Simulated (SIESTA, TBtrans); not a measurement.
# Transport through 13 atomic layers of GaSb(001), Sb-terminated, between Mo(100) leads (relaxed at zero bias, lead layers held)

Aim: how much does the transmission of 13 atomic layers of GaSb(001), Sb-terminated, between Mo(100) leads (relaxed at zero bias, lead layers held) hang on the level of theory, and what does each level cost? The current runs along the third cell vector; the first and last atoms are layers of the leads.

Program: SIESTA 5.4.2 and TBtrans 5.4.2. Level of theory: PBE, numerical atomic orbitals (DZP), PseudoDojo norm-conserving files converted to PSML; other levels are named step by step, in the first sound run; inputs show where later runs differ. Results are calculated unless marked as measured.

## (1) Set-up

The cell holds 39 atoms: 26 Mo, 7 Sb and 6 Ga. Cell: a = 4.469 Å, b = 4.469 Å, c = 41.384 Å, α = 90.0°, β = 90.0°, γ = 90.0°. Regions: left electrode layer, 8 atoms (8 Mo); scattering region, 23 atoms (10 Mo, 7 Sb and 6 Ga); right electrode layer, 8 atoms (8 Mo). The structure's axis is c.

## (2) Relaxation with the leads held

Contact distances set the coupling to the leads, so they are relaxed before any transport step; the lead layers are held so that they stay copies of the electrode cell.

The input, RELAX.fdf:

```
SystemLabel RELAX
NumberOfAtoms 39
NumberOfSpecies 3
%block ChemicalSpeciesLabel
  1 42 Mo
  2 51 Sb
  3 31 Ga
%endblock ChemicalSpeciesLabel
LatticeConstant 1.0 Ang
%block LatticeVectors
  4.468915 0.000000 0.000000
  0.000000 4.468915 0.000000
  0.000000 0.000000 41.383510
%endblock LatticeVectors
AtomicCoordinatesFormat Ang
%block AtomicCoordinatesAndAtomicSpecies
  0.000000 0.000000 0.790000 1
  2.234457 2.234457 0.790000 1
  2.234457 0.000000 2.370000 1
  0.000000 2.234457 2.370000 1
  0.000000 0.000000 3.950000 1
  2.234457 2.234457 3.950000 1
  2.234457 0.000000 5.530000 1
  0.000000 2.234457 5.530000 1
  0.000000 0.000000 7.110000 1
  2.234457 2.234457 7.110000 1
  2.234457 0.000000 8.690000 1
  0.000000 2.234457 8.690000 1
  0.000000 0.000000 10.706755 2
  2.234457 0.000000 12.239255 3
  2.234457 2.234457 13.771755 2
  0.000000 2.234457 15.304255 3
  0.000000 0.000000 16.836755 2
  2.234457 0.000000 18.369255 3
  2.234457 2.234457 19.901755 2
  0.000000 2.234457 21.434255 3
  0.000000 0.000000 22.966755 2
  2.234457 0.000000 24.499255 3
  2.234457 2.234457 26.031755 2
  0.000000 2.234457 27.564255 3
  0.000000 0.000000 29.096755 2
  2.234457 0.000000 31.113510 1
  0.000000 2.234457 31.113510 1
  0.000000 0.000000 32.693510 1
  2.234457 2.234457 32.693510 1
  2.234457 0.000000 34.273510 1
  0.000000 2.234457 34.273510 1
  0.000000 0.000000 35.853510 1
  2.234457 2.234457 35.853510 1
  2.234457 0.000000 37.433510 1
  0.000000 2.234457 37.433510 1
  0.000000 0.000000 39.013510 1
  2.234457 2.234457 39.013510 1
  2.234457 0.000000 40.593510 1
  0.000000 2.234457 40.593510 1
%endblock AtomicCoordinatesAndAtomicSpecies
XC.Functional GGA
XC.Authors PBE
PAO.BasisSize DZP
PAO.EnergyShift 0.01 Ry
PAO.SplitNorm 0.15
Mesh.Cutoff 200 Ry
ElectronicTemperature 1200 K
Spin non-polarized
MaxSCFIterations 100
SCF.MustConverge false
SCF.DM.Tolerance 0.001
SCF.H.Tolerance 0.01 eV
SCF.Mixer.Method Pulay
SCF.Mixer.Weight 0.1
SCF.Mixer.History 8
WriteMullikenPop 1
%block kgrid.MonkhorstPack
  3 0 0 0.0
  0 3 0 0.0
  0 0 1 0.0
%endblock kgrid.MonkhorstPack
MD.TypeOfRun Broyden
MD.Steps 14
MD.MaxForceTol 0.1 eV/Ang
MD.MaxDispl 0.15 Ang
Geometry.Must.Converge false
WriteForces true
WriteMDXmol true
%block Geometry.Constraints
  atom [1 -- 8]
  atom [32 -- 39]
%endblock Geometry.Constraints
```

Launch:

```bash
> OMP_NUM_THREADS=1 mpirun -n 4 siesta RELAX.fdf > relax.out
```

What it wrote:

```text
[set-up: chosen lines alone; mixer, timer, moment and ruler lines and repeats of a warning are left out throughout]
                           *  WELCOME TO SIESTA  *
reinit: Reading from file RELAX.fdf
reinit: System Label: RELAX
Semicore shell(s) with  8 electrons included in the valence for Mo
Semicore shell(s) with 10 electrons included in the valence for Sb
Semicore shell(s) with 10 electrons included in the valence for Ga
%block PAO.Basis                 # Define Basis set
# WARNING: This information might be incomplete!
Mo                    5                    # Species label, number of l-shells
 n=4   0   1                         # n, l, Nzeta
   2.931
   1.000
 n=5   0   2                         # n, l, Nzeta
   7.780      5.825
   1.000      1.000
 n=4   1   1                         # n, l, Nzeta
   3.346
   1.000
 n=5   1   1                         # n, l, Nzeta
   7.780
   1.000
 n=4   2   2                         # n, l, Nzeta
   5.681      3.889
   1.000      1.000
Sb                    4                    # Species label, number of l-shells
 n=5   0   2                         # n, l, Nzeta
   5.307      3.824
   1.000      1.000
 n=5   1   2                         # n, l, Nzeta
   6.817      4.987
   1.000      1.000
 n=4   2   1                         # n, l, Nzeta
   3.101
   1.000
 n=5   2   1                         # n, l, Nzeta
   6.817
   1.000
Ga                    4                    # Species label, number of l-shells
 n=4   0   2                         # n, l, Nzeta
   5.761      4.135
   1.000      1.000
 n=4   1   2                         # n, l, Nzeta
   7.969      5.866
   1.000      1.000
 n=3   2   1                         # n, l, Nzeta
   3.094
   1.000
 n=4   2   1                         # n, l, Nzeta
   7.969
   1.000
%endblock PAO.Basis
siesta: System type = bulk
initatomlists: Number of atoms, orbitals, and projectors:     39   728   702
redata: Spin configuration                          = none
redata: Mesh Cutoff                                 =   200.0000 Ry
redata: Max. number of SCF Iter                     =      100
Total number of electrons:   547.000000
siesta: k-grid: Number of k-points = 5
  [ 1 -- 8 ]
  [ 32 -- 39 ]
                        Begin Broyden opt. move =      0
Attempting to read DM from file... Failed...
InitMesh: MESH = 40 x 40 x 360 = 576000
InitMesh: Mesh cutoff (required, used) =   200.000   209.147 Ry
[...]
iscf     Eharris(eV)        E_KS(eV)     FreeEng(eV)     dDmax    Ef(eV) dHmax(eV)
   scf:    1   -78541.027616   -79205.900301   -79206.738984  0.950633 -2.337175 97.951579
   scf:    2   136634.335388    -9904.234416    -9905.118748  2.710160 -6.656330**********
   scf:    3   -66498.056583   -78639.104083   -78639.860825  2.913508 -3.017776183.129237
   scf:    4   -79673.294181   -79442.258377   -79442.781038  0.400910 -2.835721 39.779908
   scf:    5   -79487.145197   -79469.716238   -79470.301205  0.108431 -2.900676 24.040422
   scf:    6   -79456.977247   -79467.882889   -79468.484149  0.054683 -2.942429 24.001103
   scf:    7   -79482.645752   -79479.198133   -79479.822703  0.066928 -3.014936 14.460348
   scf:    8   -79423.451659   -79471.887926   -79472.804904  0.235434 -3.431486 30.681004
   scf:    9   -79497.317976   -79492.974048   -79493.841118  0.086990 -3.541357  6.231647
   scf:   10   -79493.329166   -79493.296650   -79494.182095  0.024128 -3.550913  4.701102
   scf:   11   -79493.785783   -79493.643833   -79494.526416  0.007718 -3.541686  2.734950
   scf:   12   -79493.459205   -79493.818297   -79494.686559  0.015883 -3.543820  1.692257
[... 139 or more further cycles, with the geometry moves between them ...]
   scf:   19   -79494.650285   -79494.650269   -79495.496931  0.000214 -3.556645  0.017577
   scf:   20   -79494.650296   -79494.650286   -79495.496942  0.000146 -3.556646  0.005566
SCF Convergence by DM+H criterion
max |DM_out - DM_in|         :     0.0001461977
max |H_out - H_in|      (eV) :     0.0055659186
SCF cycle converged after 20 iterations
[...]
siesta: E_KS(eV) =           -79494.6503
[...]
Max    0.127357    constrained
[...]
[... cut ...]
[...]
InitMesh: MESH = 40 x 40 x 360 = 576000
InitMesh: Mesh cutoff (required, used) =   200.000   209.147 Ry
[...]
iscf     Eharris(eV)        E_KS(eV)     FreeEng(eV)     dDmax    Ef(eV) dHmax(eV)
   scf:    1   -79493.594061   -79494.350778   -79495.205598  0.009275 -3.537730  2.364887
   scf:    2   -72032.402121   -77013.973258   -77015.031165  1.012388 -3.850563271.968149
   scf:    3   -79562.296267   -79489.947395   -79490.761007  1.005306 -3.582526 14.233640
   scf:    4   -79493.622793   -79493.996144   -79494.834033  0.030327 -3.589907  4.630405
   scf:    5   -79494.660507   -79494.647506   -79495.491927  0.011662 -3.557351  0.343343
   scf:    6   -79494.650623   -79494.652979   -79495.498746  0.002356 -3.557604  0.061648
   scf:    7   -79494.652958   -79494.653185   -79495.499013  0.000475 -3.557583  0.042124
   scf:    8   -79494.653122   -79494.653206   -79495.499075  0.000209 -3.557345  0.033277
   scf:    9   -79494.653201   -79494.653217   -79495.499106  0.000139 -3.557244  0.015336
   scf:   10   -79494.653323   -79494.653274   -79495.499118  0.000097 -3.557291  0.003401
SCF Convergence by DM+H criterion
max |DM_out - DM_in|         :     0.0000968335
max |H_out - H_in|      (eV) :     0.0034006446
SCF cycle converged after 10 iterations
[...]
siesta: E_KS(eV) =           -79494.6533
[...]
Max    0.087948    constrained
[...]
outcoor: Relaxed atomic coordinates (Ang):
[...]
siesta: Final energy (eV):
siesta:  Band Struct. =  -14237.118791
siesta:       Kinetic =   36023.074391
siesta:       Hartree =  144945.389230
siesta:         Edftu =       0.000000
siesta:       Eso     =       0.000000
siesta:    Ext. field =       0.000000
siesta:         Exch. =  -14038.544541
siesta:         Corr. =    -985.696584
siesta:     Bulk bias =       0.000000
siesta:   Exch.-corr. =  -15024.241124
siesta:  Ion-electron = -327760.994225
siesta:       Ion-ion =   82322.118455
siesta:       Ekinion =       0.000000
siesta: D3 dispersion =       0.000000
siesta:         Total =  -79494.653274
siesta:         Fermi =      -3.557291
[...]
WARNING: BASIS_ENTHALPY and BASIS_HARRIS_ENTHALPY files are deprecated. They will be removed in future releases.
[...]
Job completed
Job completed
```

The job ended after 29 min (4 MPI ranks of Intel Xeon Platinum 8259CL at 2.50GHz (Skylake/Cascade Lake), shared host; peak memory 1.3 GiB).

Relaxation path:

```tsv
step	energy less that of the first step (eV)
1	0.0000
2	-0.1708
3	-0.5845
4	-0.6285
5	-0.6619
6	-0.6707
7	-0.7313
8	-0.7275
9	-0.7446
```

The atoms that moved most (Å):

```tsv
atom	dx	dy	dz	length
Sb25	0.000	0.000	0.339	0.339
Sb13	0.000	0.000	-0.332	0.332
Mo26	0.000	0.000	0.103	0.103
Mo12	0.000	0.000	-0.093	0.093
Mo27	0.000	0.000	0.088	0.088
Mo11	0.000	0.000	-0.077	0.077
Ga24	0.000	0.000	0.038	0.038
Mo31	0.000	0.000	0.037	0.037
```

The relaxed structure:

```xyz
39
Lattice="4.4689 0.0000 0.0000 0.0000 4.4689 0.0000 0.0000 0.0000 41.3835" Properties=species:S:1:pos:R:3 pbc="T T T"
Mo    0.0000    0.0000    0.7900
Mo    2.2345    2.2345    0.7900
Mo    2.2345    0.0000    2.3700
Mo    0.0000    2.2345    2.3700
Mo    0.0000    0.0000    3.9500
Mo    2.2345    2.2345    3.9500
Mo    2.2345    0.0000    5.5300
Mo    0.0000    2.2345    5.5300
Mo    0.0000    0.0000    7.1053
Mo    2.2345    2.2345    7.1461
Mo    2.2345    0.0000    8.6134
Mo    0.0000    2.2345    8.5966
Sb    0.0000    0.0000   10.3750
Ga    2.2345    0.0000   12.2029
Sb    2.2345    2.2345   13.7485
Ga    0.0000    2.2345   15.3240
Sb    0.0000    0.0000   16.8508
Ga    2.2345    0.0000   18.3796
Sb    2.2345    2.2345   19.9020
Ga    0.0000    2.2345   21.4246
Sb    0.0000    0.0000   22.9532
Ga    2.2345    0.0000   24.4799
Sb    2.2345    2.2345   26.0554
Ga    0.0000    2.2345   27.6018
Sb    0.0000    0.0000   29.4354
Mo    2.2345    0.0000   31.2165
Mo    0.0000    2.2345   31.2019
Mo    0.0000    0.0000   32.7045
Mo    2.2345    2.2345   32.6656
Mo    2.2345    0.0000   34.3041
Mo    0.0000    2.2345   34.3106
Mo    0.0000    0.0000   35.8535
Mo    2.2345    2.2345   35.8535
Mo    2.2345    0.0000   37.4335
Mo    0.0000    2.2345   37.4335
Mo    0.0000    0.0000   39.0135
Mo    2.2345    2.2345   39.0135
Mo    2.2345    0.0000   40.5935
Mo    0.0000    2.2345   40.5935
```

Numbers from this step:

| Property | Result |
| --- | --- |
| free energy | -79495.4991 eV |
| Fermi energy | -3.557 eV |
| orbitals | 728 |
| largest force component on a free atom | 0.08795 eV/Å |
| geometry steps | 10 |

The path lists 9 of the run's 10 geometries; the energy of the last one is missing from the table. From the first geometry to the last the energy changes by -0.748 eV.

## (3) The electrode

This step: PBE, numerical atomic orbitals (DZP), PseudoDojo norm-conserving files converted to PSML; periodic bulk run (SIESTA 5.4.2).

System of this step: principal layer of the lead. The cell holds 8 atoms: 8 Mo. Its edges and angles: a = 4.469 Å, b = 4.469 Å, c = 6.320 Å, α = 90.0°, β = 90.0°, γ = 90.0°. The structure's axis is c.

First the electrode alone: a periodic run of one principal layer, saved for the self-energies. Its Fermi level is the reference for all that follows.

The input, ELEC.fdf:

```
SystemLabel ELEC
NumberOfAtoms 8
NumberOfSpecies 3
%block ChemicalSpeciesLabel
  1 42 Mo
  2 51 Sb
  3 31 Ga
%endblock ChemicalSpeciesLabel
LatticeConstant 1.0 Ang
%block LatticeVectors
  4.468915 0.000000 0.000000
  0.000000 4.468915 0.000000
  0.000000 0.000000 6.320000
%endblock LatticeVectors
AtomicCoordinatesFormat Ang
%block AtomicCoordinatesAndAtomicSpecies
  0.000000 0.000000 0.790000 1
  2.234457 2.234457 0.790000 1
  2.234457 0.000000 2.370000 1
  0.000000 2.234457 2.370000 1
  0.000000 0.000000 3.950000 1
  2.234457 2.234457 3.950000 1
  2.234457 0.000000 5.530000 1
  0.000000 2.234457 5.530000 1
%endblock AtomicCoordinatesAndAtomicSpecies
XC.Functional GGA
XC.Authors PBE
PAO.BasisSize DZP
PAO.EnergyShift 0.01 Ry
PAO.SplitNorm 0.15
Mesh.Cutoff 300 Ry
ElectronicTemperature 300 K
Spin non-polarized
MaxSCFIterations 200
SCF.MustConverge true
SCF.DM.Tolerance 0.0001
SCF.H.Tolerance 0.001 eV
SCF.Mixer.Method Pulay
SCF.Mixer.Weight 0.05
SCF.Mixer.History 10
WriteMullikenPop 1
%block kgrid.MonkhorstPack
  6 0 0 0.0
  0 6 0 0.0
  0 0 16 0.0
%endblock kgrid.MonkhorstPack
Diag.ParallelOverK true
TS.HS.Save true
TS.DE.Save true
```

Launch:

```bash
> OMP_NUM_THREADS=1 mpirun -n 4 siesta ELEC.fdf > periodic.lead.out
```

What it wrote:

```text
[set-up: chosen lines alone; mixer, timer, moment and ruler lines and repeats of a warning are left out throughout]
                           *  WELCOME TO SIESTA  *
reinit: Reading from file ELEC.fdf
reinit: System Label: ELEC
Semicore shell(s) with  8 electrons included in the valence for Mo
Semicore shell(s) with 10 electrons included in the valence for Sb
Semicore shell(s) with 10 electrons included in the valence for Ga
%block PAO.Basis                 # Define Basis set
# WARNING: This information might be incomplete!
Mo                    5                    # Species label, number of l-shells
 n=4   0   1                         # n, l, Nzeta
   2.931
   1.000
 n=5   0   2                         # n, l, Nzeta
   7.780      5.825
   1.000      1.000
 n=4   1   1                         # n, l, Nzeta
   3.346
   1.000
 n=5   1   1                         # n, l, Nzeta
   7.780
   1.000
 n=4   2   2                         # n, l, Nzeta
   5.681      3.889
   1.000      1.000
Sb                    4                    # Species label, number of l-shells
 n=5   0   2                         # n, l, Nzeta
   5.307      3.824
   1.000      1.000
 n=5   1   2                         # n, l, Nzeta
   6.817      4.987
   1.000      1.000
 n=4   2   1                         # n, l, Nzeta
   3.101
   1.000
 n=5   2   1                         # n, l, Nzeta
   6.817
   1.000
Ga                    4                    # Species label, number of l-shells
 n=4   0   2                         # n, l, Nzeta
   5.761      4.135
   1.000      1.000
 n=4   1   2                         # n, l, Nzeta
   7.969      5.866
   1.000      1.000
 n=3   2   1                         # n, l, Nzeta
   3.094
   1.000
 n=4   2   1                         # n, l, Nzeta
   7.969
   1.000
%endblock PAO.Basis
siesta: System type = bulk
initatomlists: Number of atoms, orbitals, and projectors:      8   152   144
redata: Spin configuration                          = none
redata: Mesh Cutoff                                 =   300.0000 Ry
redata: Max. number of SCF Iter                     =      200
Total number of electrons:   112.000000
siesta: k-grid: Number of k-points = 312
Attempting to read DM from file... Failed...
InitMesh: MESH = 48 x 48 x 72 = 165888
InitMesh: Mesh cutoff (required, used) =   300.000   318.846 Ry
[...]
iscf     Eharris(eV)        E_KS(eV)     FreeEng(eV)     dDmax    Ef(eV) dHmax(eV)
   scf:    1   -15228.026393   -15282.080020   -15282.086069  0.473146 -1.941998  6.671241
   scf:    2   -15285.446603   -15283.779786   -15283.787186  0.041579 -2.069887  6.099442
   scf:    3   -15297.134640   -15292.533701   -15292.544712  0.371680 -3.377809  0.167185
   scf:    4   -15292.480397   -15292.524088   -15292.534601  0.028680 -3.270029  0.376602
   scf:    5   -15292.563736   -15292.546920   -15292.557837  0.012454 -3.362046  0.092857
   scf:    6   -15292.549168   -15292.548451   -15292.559475  0.004490 -3.390117  0.005574
   scf:    7   -15292.548478   -15292.548469   -15292.559480  0.000588 -3.388212  0.004342
   scf:    8   -15292.548470   -15292.548470   -15292.559481  0.000040 -3.388454  0.003501
   scf:    9   -15292.548470   -15292.548470   -15292.559482  0.000014 -3.388521  0.003238
mix: Pulay -- inversion failed, > SVD [rank/size] 3 / 8
   scf:   10   -15292.548465   -15292.548468   -15292.559484  0.000174 -3.389556  0.000513
   scf:   11   -15292.548468   -15292.548468   -15292.559484  0.000011 -3.389479  0.000284
SCF Convergence by DM+H criterion
max |DM_out - DM_in|         :     0.0000109131
max |H_out - H_in|      (eV) :     0.0002835750
SCF cycle converged after 11 iterations
[...]
siesta: E_KS(eV) =           -15292.5485
[...]
Max    0.000007    constrained
[...]
siesta: Final energy (eV):
siesta:  Band Struct. =   -3197.837392
siesta:       Kinetic =    4821.119724
siesta:       Hartree =    1931.747084
siesta:         Edftu =       0.000000
siesta:       Eso     =       0.000000
siesta:    Ext. field =       0.000000
siesta:         Exch. =   -2067.482585
siesta:         Corr. =    -172.708916
siesta:     Bulk bias =       0.000000
siesta:   Exch.-corr. =   -2240.191501
siesta:  Ion-electron =   -9558.795285
siesta:       Ion-ion =  -10246.428490
siesta:       Ekinion =       0.000000
siesta: D3 dispersion =       0.000000
siesta:         Total =  -15292.548468
siesta:         Fermi =      -3.389479
[...]
WARNING: BASIS_ENTHALPY and BASIS_HARRIS_ENTHALPY files are deprecated. They will be removed in future releases.
[...]
Mulliken Atomic Populations:
Atom #   charge [q] valence [e]  Species
     1     0.000001   13.999999  Mo
     2    -0.000001   14.000001  Mo
     3     0.000000   14.000000  Mo
     4     0.000000   14.000000  Mo
     5     0.000001   13.999999  Mo
     6    -0.000001   14.000001  Mo
     7     0.000000   14.000000  Mo
     8     0.000000   14.000000  Mo
--------------------
 Total     0.000000
[...]
Job completed
Job completed
```

Run time: 71 s. Hardware: 4 MPI ranks; peak memory 0.96 GiB.

This step gave:

```yaml
free_energy: -15292.5595 eV
fermi_energy: -3.389 eV
orbitals: 152
largest_coupling_past_the_next_principal_layer: 4.31e-7 eV
```

SIESTA lists orbital radii in bohr. The longest on the lead's atoms, 7.78 bohr, is 4.12 Å, so two such orbitals overlap up to 8.23 Å; the nearest atoms of layers two apart are 8.21 Å apart. The projectors of the pseudopotentials let the Hamiltonian reach a little farther than the overlap.

A principal layer may touch only the next one. The stored Hamiltonian's elements past the next layer are 4.3e-7 eV at most, small enough to leave out.

[end of part 1 of 3]

[Logs are printed without paths, hosts, clocks, repeated set-up lines and the standing remarks that a program may print on its own settings, such as how far it seeks lower states.]

[Hosts, paths, dates, database ids (printed as entryN), source tags and the programs' standing remarks are cut or masked in the printed files.]

[The hand estimate by Mott's formula is printed only where it lies within 25 % of the full integral.]
